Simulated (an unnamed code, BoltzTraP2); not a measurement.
# RbAgH2 (invented, alpha-NaFeO2 type): band edges, effective masses and transport

Aim: where do the bands of RbAgH2 (invented, alpha-NaFeO2 type) have their extrema, how heavy are electrons and holes, and what Seebeck coefficient follows?

Calculated with the unnamed code; DFT PBE, scalar-relativistic, plane waves, PAW.

## 1. The structure

The structure is trigonal, space group R-3m (No. 166). Conventional cell: a = 3.868 Å, b = 3.868 Å, c = 18.949 Å, α = 90.00°, β = 90.00°, γ = 120.00°. Nearest to Rb lie 6 H at 2.73 Å. Ag has 6 H at 2.73 Å nearest. Nearest to H lie 3 Rb at 2.73 Å and 3 Ag at 2.73 Å. Farther neighbours are not listed.

As a file:

```cif
data_structure
_symmetry_space_group_name_H-M 'P 1'
_symmetry_Int_Tables_number 1
_cell_length_a 6.6994
_cell_length_b 6.6994
_cell_length_c 6.6994
_cell_angle_alpha 33.557
_cell_angle_beta 33.557
_cell_angle_gamma 33.557
_cell_volume 81.83
loop_
_atom_site_label
_atom_site_type_symbol
_atom_site_fract_x
_atom_site_fract_y
_atom_site_fract_z
_atom_site_occupancy
Rb1 Rb 0.00000 0.00000 0.00000 1
Ag2 Ag 0.50000 0.50000 0.50000 1
H3 H 0.25000 0.25000 0.25000 1
H4 H 0.75000 0.75000 0.75000 1
```

## 2. A first look on a coarse mesh

A coarse mesh with broad smearing shows cheaply whether there is a gap and how far the cell is from rest. The later settings follow from it.

Contents of input.yaml:

```yaml
crystal:
  lattice:
    - [1.933937, 1.116559, 6.316212]
    - [-1.933937, 1.116559, 6.316212]
    - [0.0, -2.233118, 6.316212]
  atoms:
    - { symbol: Rb, position: [1.0, 0.0, 0.0] }
    - { symbol: Ag, position: [0.5, 0.5, 0.5] }
    - { symbol: H, position: [0.25, 0.25, 0.25] }
    - { symbol: H, position: [0.75, 0.75, 0.75] }
kpoints:
  mp_grid: { grid: [6, 6, 6] }
hamiltonian:
  xc: pbe
scf:
  occupations: { method: gaussian, width: 0.1 }
output:
  forces: true
  stress: true
  eigenvalues: true
```

Launch:

```bash
> dft run input.yaml --threads 2 --pin off --max-ram 5120MiB --backend cpu --events-out ev --progress --plain --runs-dir out
```

Numbers of over 12 decimals in the logs are rounded to 6 here.

The program printed:

```text
basis.fft_grid_basis auto: the FFT boxes are laid along the combinations [[1, 0, -1], [0, 1, -1], [0, 0, 1]] of the cell's own vectors, 3.868, 3.868 and 6.699 Å long. The dense box has 27×27×45 points. Along the cell's own vectors, as sized, it would have 45×45×45, 2.78 times as many. Of the 12 symmetry operations that the crystal satisfies within crystal.symmetry.tolerance (time reversal apart; of a slab, those that [...]
Engine: dft, aarch64-unknown-linux-gnu
Pseudopotentials: kind: paw
Pseudopotential: Rb, paw, valence charge 9, recommended cutoff 420 eV (normal), Rb.paw
Pseudopotential: Ag, paw, valence charge 19, recommended cutoff 420 eV (normal), Ag.paw
Pseudopotential: H, paw, valence charge 1, recommended cutoff 420 eV (normal), H.paw
Functional definition: PBE
  parameter kappa = 0.804
  parameter beta = 0.066725
  exchange = pbe_x(kappa = kappa, mu = beta*pi^2/3)
  correlation = pbe_c(beta = beta)
Crystal: 4 atoms, lattice volume = 81.834 Å³
Basis set: ecut = 420 eV, 1617 PW (Γ), FFT grids on a1−a3, a2−a3, a3, exchange–correlation on 54×54×90 points (8 copies of the dense FFT grid, shifted against one another)
Bands: 19, of which v1, the nominal top of the filled ones, is band 15 counted from 1 (14 counted from 0)
Symmetry: 12 space group operations
Space group: R-3m (ITA 166), of the structure as read, at distance tolerance 4.3e-5 Å
k-points: 32 of 216
Non-local potential: Rb, projectors of the file, l = 0: 3, l = 1: 2, l = 2: 2
Non-local potential: Ag, projectors of the file, l = 0: 3, l = 1: 2, l = 2: 2, l = 3: 1
Non-local potential: H, projectors of the file, l = 0: 2, l = 1: 1
PAW form: soft (Blöchl's): semilocal exchange-correlation on the pseudo side does not see the compensation charge
PAW one-centre angular grid: Rb, 110 points (default); XC on 64 Gauss nodes
PAW one-centre angular grid: Ag, 590 points (default); XC on 64 Gauss nodes
PAW one-centre angular grid: H, 110 points (default); XC on 64 Gauss nodes
Initial density: superposition of atomic densities (neutral atoms: chi_scale 0, normalization atom), corrected by the library's trained network
Initial wavefunctions: pseudopotential atomic-orbital guess
Functional: x = pbe(κ = 0.804, μ = 0.219515), c = pbe(β = 0.066725)
SCF iter   1: F=—  HF=-10887.830027 eV  |F-HF|=—  |Δ(HF+E_count)|=         —  Δρ=1.03e-3  dr2=2.45e-3  ethr=1.77e-3  ⟨swp⟩=6.0  Hψ=3048  notcnv=0
preconditioner: auto → Resta (q_TF=auto, 2.308 Å⁻¹)  ε∞=5.0  [insulator: Δε(μ)=1.462 eV  Ē_g=9.228 eV  σ=0.100 eV  W_gap=1.00  n_scr=22 (ndim 8)  ℏωp=18.4 eV  f_vac=0.015  D(μ)=0.00/eV (n_scr^D=0)  ε∞_Penn≈5.0]
SCF iter   2: F=—  HF=-10887.831063 eV  |F-HF|=—  |Δ(HF+E_count)|=   1.04e-3  Δρ=5.90e-4  dr2=8.63e-4  ethr=8.16e-6  ⟨swp⟩=2.4  Hψ=1222  notcnv=0
SCF iter   3: F=—  HF=-10887.831087 eV  |F-HF|=—  |Δ(HF+E_count)|=   2.38e-5  Δρ=1.90e-4  dr2=6.26e-5  ethr=2.88e-6  ⟨swp⟩=2.1  Hψ=815  notcnv=0
SCF iter   4: F=—  HF=-10887.831089 eV  |F-HF|=—  |Δ(HF+E_count)|=   2.02e-6  Δρ=8.96e-5  dr2=7.09e-6  ethr=2.09e-7  ⟨swp⟩=2.0  Hψ=940  notcnv=0
SCF iter   5: F=—  HF=-10887.831093 eV  |F-HF|=—  |Δ(HF+E_count)|=   4.13e-6  Δρ=2.49e-5  dr2=6.44e-7  ethr=2.36e-8  ⟨swp⟩=2.1  Hψ=996  notcnv=0
SCF iter   6: F=-10887.831094 eV  HF=-10887.831094 eV  |F-HF|=6.97e-8  |Δ(HF+E_count)|=   8.51e-7  Δρ=7.28e-6  dr2=5.83e-8  ethr=3.33e-10  ⟨swp⟩=7.0  Hψ=2980  notcnv=0
SCF 1 converged in 6 iterations: F = -10887.831094 eV  dr2 = 5.83e-8
  greatest PAW one-centre occupation: 1.000 electrons in one spin orbital (limit 2), on the Ag atom at site 1 (counted from 0), in its partial waves of l = 0
SCF converged after 6 iterations
Free energy (F): -10887.831094 eV
Harris-Foulkes:  -10887.831094 eV  (|F-HF|=6.97e-8)
Internal energy: -10887.831094 eV  (E = F + TS)
E sigma→0 (E₀):  -10887.831094 eV
Fermi energy:    5.112216 eV
--- Per-component energies (eV) ---
  E_band       = -515.805259
  E_kinetic    = 744.412123
  E_local      = -4254.365980  (includes V_loc(G=0)·N_el)
  E_nonlocal   = 259.453516
  E_hartree    = 1789.593857
  E_xc         = -329.951552
  E_vxc        = -390.191203  (∫ρ·V_xc dr)
  E_paw        = -6523.937605  (= ΣΔE_a)
  E_vpaw       = -454.304861  (= ΣTr[D̂ρ^β])
  E_aug_tail   = -0.001799  (compensation charges beyond the density's cutoff)
  E_ewald      = -2573.033654
  E_smearing   = -0.000000  (= −TS)
  E_closure    = 0.000000  (closes the sum)
  Σ components = -10887.831094   (vs F -10887.831094, Δ=0.00e0)
--- Forces (eV/Å), atoms counted from 1 ---
  atom   1  Rb    -0.00000000     0.00000000    -0.00000000
  atom   2  Ag     0.00000000     0.00000000     0.00000000
  atom   3  H      0.00000000     0.00000000    -0.85319453
  atom   4  H      0.00000000    -0.00000000     0.85319453
  max |Σ_I F_I| component: 4.27e-31 eV/Å
--- Stress (GPa, compression-positive) ---
       -2.497283       0.000000       0.000000
        0.000000      -2.497283       0.000000
        0.000000       0.000000      -1.632625
  P = ⅓ Tr σ = -2.2091 GPa (-22.091 kbar)
--- Band table (eV; the first three rows and the last of 32) ---
  k-point 0: bands = [... 11 lower, 1.7362, 1.8535, 1.8535, 3.5355, 6.3937, 10.9099, 11.5083, 11.5083]
  k-point 1: bands = [... 11 lower, 1.7493, 1.8124, 1.8436, 3.6859, 6.7432, 9.7716, 10.2829, 12.0296]
  k-point 2: bands = [... 11 lower, 1.8169, 1.9799, 2.1551, 4.0191, 6.8691, 8.2882, 9.2070, 11.4318]
  k-point 31: bands = [... 11 lower, 1.7701, 1.8585, 1.8585, 2.1405, 8.0279, 9.0058, 11.3439, 11.3439]
```

Elapsed: 1.6 s, on 2 threads of Arm Neoverse V2, shared host; peak memory 0.34 GiB; 2.6 s of CPU time.

The column dr2 measures how far the density is from self-consistency, as an energy; F and HF (Harris–Foulkes) agree once it is small.

This step gave:

| Quantity | Value |
| --- | --- |
| free energy | -10887.8311 eV |
| pressure | -2.209 GPa |
| energy per atom | -2721.9578 eV |
| volume per atom | 20.46 Å³ |
| VBM k | 0, 0, -0.5 |
| CBM k | 0, -0.5, -0.5 |
| gap on the ground-state mesh | 1.455 eV |
| direct gap on the ground-state mesh | 1.946 eV |

Force by atom:

| atom | x (eV/Å) | y (eV/Å) | z (eV/Å) | size |
| --- | --- | --- | --- | --- |
| Rb1 | 0.000 | 0.000 | 0.000 | 0.000 |
| Ag2 | 0.000 | 0.000 | 0.000 | 0.000 |
| H3 | 0.000 | 0.000 | -0.853 | 0.853 |
| H4 | 0.000 | 0.000 | 0.853 | 0.853 |

The cell starts stretched (-2.2 GPa), and the mesh shows a gap of 1.45 eV.

## 3. Rough relaxation

The start is far from rest, so a rough relaxation on the coarse mesh comes first.

input.yaml: that of step 2 with these lines changed.

```diff
@@ -20 +20,6 @@
   eigenvalues: true
+relax:
+  adjacent_minimum: "off"
+  f_tol: 0.05
+  max_steps: 80
+  cell: { stress_tol: 0.5 }
```

The program printed:

```text
[...]
Crystal: 4 atoms, lattice volume = 81.834 Å³
Basis set: ecut = 420 eV, 1617 PW (Γ), FFT grids on a1−a3, a2−a3, a3, exchange–correlation on 54×54×90 points (8 copies of the dense FFT grid, shifted against one another)
Bands: 19, of which v1, the nominal top of the filled ones, is band 15 counted from 1 (14 counted from 0)
Symmetry: 12 space group operations
[...]
k-points: 32 of 216
[...]
SCF iter   1: F=—  HF=-10887.830027 eV  |F-HF|=—  |Δ(HF+E_count)|=         —  Δρ=1.03e-3  dr2=2.45e-3  ethr=1.77e-3  ⟨swp⟩=6.0  Hψ=3048  notcnv=0
[...]
SCF iter   6: F=-10887.831094 eV  HF=-10887.831094 eV  |F-HF|=6.96e-8  |Δ(HF+E_count)|=   8.52e-7  Δρ=7.28e-6  dr2=5.83e-8  ethr=3.33e-10  ⟨swp⟩=7.0  Hψ=2980  notcnv=0
SCF 1 converged in 6 iterations: F = -10887.831094 eV  dr2 = 5.83e-8
[...]
relax step   1: F+E_penalty+E_count = -10887.83109414 eV  Δ(F+E_penalty+E_count) = +0.000e0 eV  max|allowed force component| = 8.532e-1 eV/Å  Δτ_max = 0.0000 Å  P = -2.209 GPa  Ω = 81.834 Å³  (6 SCF iters, dr2 threshold 1.00e-7 eV, accepted)
Crystal: 4 atoms, lattice volume = 78.893 Å³
Basis set: ecut = 420 eV, 1527 PW (Γ), FFT grids on a1−a3, a2−a3, a3, exchange–correlation on 54×54×90 points (8 copies of the dense FFT grid, shifted against one another)
[...]
iter 1 solved again at ethr=2.30e-4 eV; its pass at ethr=3.10e-3 eV (dr2=6.90e-2 eV) is discarded
[...]
SCF iter   6: F=-10888.157257 eV  HF=-10888.157258 eV  |F-HF|=1.75e-7  |Δ(HF+E_count)|=   5.38e-7  Δρ=1.92e-5  dr2=2.79e-7  ethr=1.33e-9  ⟨swp⟩=3.1  Hψ=2786  notcnv=0
SCF 2 converged in 6 iterations: F = -10888.157257 eV  dr2 = 2.79e-7
relax step   2: F+E_penalty+E_count = -10888.15725745 eV  Δ(F+E_penalty+E_count) = -3.262e-1 eV  max|allowed force component| = 5.682e-1 eV/Å  Δτ_max = 0.1950 Å  P = -2.705 GPa  Ω = 78.893 Å³  energy of the carried Pulay correction = +1.107e-3 eV  (6 SCF iters, dr2 threshold 4.00e-7 eV, accepted)
Crystal: 4 atoms, lattice volume = 72.426 Å³
Basis set: ecut = 420 eV, 1413 PW (Γ), FFT grids on a1−a3, a2−a3, a3, exchange–correlation on 54×54×90 points (8 copies of the dense FFT grid, shifted against one another)
[...]
SCF iter   6: F=-10888.432579 eV  HF=-10888.432579 eV  |F-HF|=1.01e-7  |Δ(HF+E_count)|=   3.33e-6  Δρ=1.84e-5  dr2=1.22e-7  ethr=1.33e-9  ⟨swp⟩=5.3  Hψ=3313  notcnv=0
SCF 3 converged in 6 iterations: F = -10888.432579 eV  dr2 = 1.22e-7
relax step   3: F+E_penalty+E_count = -10888.43257927 eV  Δ(F+E_penalty+E_count) = -2.753e-1 eV  max|allowed force component| = 2.692e-1 eV/Å  Δτ_max = 0.1959 Å  P = -2.094 GPa  Ω = 72.426 Å³  energy of the carried Pulay correction = +3.691e-3 eV  (6 SCF iters, dr2 threshold 4.00e-7 eV, accepted)
[...]
relax step   4: F+E_penalty+E_count = -10888.52205641 eV  Δ(F+E_penalty+E_count) = -8.948e-2 eV  max|allowed force component| = 1.272e-1 eV/Å  Δτ_max = 0.1831 Å  P = +0.634 GPa  Ω = 64.208 Å³  energy of the carried Pulay correction = +7.306e-3 eV  (6 SCF iters, dr2 threshold 4.00e-7 eV, accepted)
[...]
relax step   5: F+E_penalty+E_count = -10888.52943935 eV  Δ(F+E_penalty+E_count) = -7.383e-3 eV  max|allowed force component| = 7.007e-3 eV/Å  Δτ_max = 0.0544 Å  P = -0.258 GPa  Ω = 66.112 Å³  energy of the carried Pulay correction = +6.433e-3 eV  (5 SCF iters, dr2 threshold 4.00e-7 eV, accepted)
Basis set: ecut = 420 eV, 1287 PW (Γ), FFT grids on a1−a3, a2−a3, a3, exchange–correlation on 48×48×90 points (8 copies of the dense FFT grid, shifted against one another)
[...]
SCF iter   5: F=-10888.525334 eV  HF=-10888.525334 eV  |F-HF|=1.06e-8  |Δ(HF+E_count)|=   6.34e-8  Δρ=4.69e-6  dr2=3.06e-9  ethr=1.33e-11  ⟨swp⟩=3.9  Hψ=2670  notcnv=0
SCF 6 converged in 5 iterations: F = -10888.525334 eV  dr2 = 3.06e-9
relax step   6: F+E_penalty+E_count = -10888.52533401 eV  Δ(F+E_penalty+E_count) = +4.105e-3 eV  max|allowed force component| = 6.779e-3 eV/Å  Δτ_max = 0.0000 Å  P = -0.302 GPa  Ω = 66.112 Å³  stress off target by 3.92e-1 GPa  SCF on the basis re-selected at this cell (its energy is not comparable with the rows above)  (5 SCF iters)
basis re-selected at this cell: Δ(F+E_penalty+E_count) = +4.105e-3 eV, ΔP = -0.044 GPa vs the last step (what re-selecting the basis moved, of the pressure what is left beyond the Pulay correction that the steps carried, after the strain that the cell walked since its last selection, with what the two solves' SCF thresholds leave and, on support functions, any second-order correction that the steps lacked; it is no measure of the basis error at this ecutwfc). The dense FFT grid was sized anew with the basis: this SCF ran on 24×24×45 points, the steps before it on 27×27×45, so part of this shift can come from that change (see relax.cell in the input reference). [rest of the remark cut]
SCF converged after 5 iterations
Free energy (F): -10888.525334 eV
[...]
Internal energy: -10888.525334 eV  (E = F + TS)
E sigma→0 (E₀):  -10888.525334 eV
Fermi energy:    8.253822 eV
[...]
--- Forces (eV/Å), atoms counted from 1 ---
  atom   1  Rb     0.00000000     0.00000000     0.00000000
  atom   2  Ag     0.00000000     0.00000000     0.00000000
  atom   3  H      0.00000000    -0.00000000    -0.00677904
  atom   4  H      0.00000000     0.00000000     0.00677904
  max |Σ_I F_I| component: 2.60e-18 eV/Å
--- Stress (GPa, compression-positive) ---
       -0.392283      -0.000000      -0.000000
       -0.000000      -0.392283      -0.000000
       -0.000000      -0.000000      -0.122134
  P = ⅓ Tr σ = -0.3022 GPa (-3.022 kbar)
--- Band table (eV; the first three rows and the last of 32) ---
  k-point 0: bands = [... 11 lower, 4.2681, 4.5054, 4.5054, 5.7032, 9.1699, 13.6303, 13.6303, 15.0482]
  k-point 1: bands = [... 11 lower, 4.3328, 4.4036, 4.4870, 6.3047, 9.9385, 12.2823, 13.6518, 14.3946]
  k-point 2: bands = [... 11 lower, 4.3243, 4.4281, 4.7192, 7.0718, 9.9748, 11.4354, 11.6205, 14.0827]
  k-point 31: bands = [... 11 lower, 4.2718, 4.4493, 4.5142, 4.5142, 10.0180, 13.5078, 13.5078, 14.1168]
--- Relaxed structure (5 steps of the walk, 5 accepted, 1 SCFs on fresh bases) ---
  F+E_penalty+E_count = -10888.52533401 eV   max|allowed force component| = 6.779e-3 eV/Å   (the final SCF, on the basis selected at the relaxed cell)
  cell:  # Å, volume = 66.1117 Å³
    - [1.768711, 1.021166, 6.100623]
    - [-1.768711, 1.021166, 6.100623]
    - [0, -2.042332, 6.100623]
  atoms:
    - { symbol: Rb, position: [1.0, 0.0, 5.551115123125783e-17] }
    - { symbol: Ag, position: [0.5, 0.5, 0.5] }
    - { symbol: H, position: [0.222582, 0.222582, 0.222582] }
    - { symbol: H, position: [0.777418, 0.777418, 0.777418] }
```

Run time: 7.9 s. Hardware: 2 threads; peak memory 0.36 GiB.

The steps of the relaxation:

| step | energy less that of the first step (eV) | largest force component (eV/Å) | pressure (GPa) | volume (Å³) |
| --- | --- | --- | --- | --- |
| 1 | 0.0000 | 0.8532 | -2.21 | 81.83 |
| 2 | -0.3262 | 0.5682 | -2.71 | 78.89 |
| 3 | -0.6015 | 0.2692 | -2.09 | 72.43 |
| 4 | -0.6910 | 0.1272 | 0.63 | 64.21 |
| 5 | -0.6983 | 0.0070 | -0.26 | 66.11 |
| 6* | -0.6942 | 0.0068 | -0.30 | 66.11 |

Relaxation steps marked * repeat the geometry before them on a plane-wave basis chosen anew for their cell, so energy and pressure can jump there.

The run keeps the 12 symmetry operations that it works with, so distortions that break them were not tested.

| conventional cell, symmetrised | before | after | change |
| --- | --- | --- | --- |
| a (Å) | 3.868 | 3.537 | -8.5 % |
| b (Å) | 3.868 | 3.537 | -8.5 % |
| c (Å) | 18.949 | 18.302 | -3.4 % |
| volume (Å³/atom) | 20.46 | 16.53 | -19.2 % |

The atoms that moved most (Å, as changes of fractional coordinates times the final cell):

| atom | dx | dy | dz | length |
| --- | --- | --- | --- | --- |
| H4 | 0.000 | 0.000 | 0.502 | 0.502 |
| H3 | 0.000 | 0.000 | -0.502 | 0.502 |

This step gave:

```yaml
free_energy: -10888.5253 eV
pressure: -0.3022 GPa
energy_per_atom: -2722.1313 eV
volume_per_atom: 16.53 Å³
vbm_k: 0.1667, 0.3333, -0.3333
gap_on_the_ground_state_mesh: 1.263 eV
direct_gap_on_the_ground_state_mesh: 1.678 eV
```

The relaxation ends with a largest force component of 0.0068 eV/Å and a pressure of -0.30 GPa.

[end of part 1 of 4]

[Launcher and loader lines and one remark on files are left out of these logs.]

[Logs are printed without paths, hosts, clocks, repeated set-up lines and the standing remarks that a program may print on its own settings, such as how far it seeks lower states.]

[Hosts, paths, dates, database ids (printed as entryN), source tags and the programs' standing remarks are cut or masked in the printed files.]
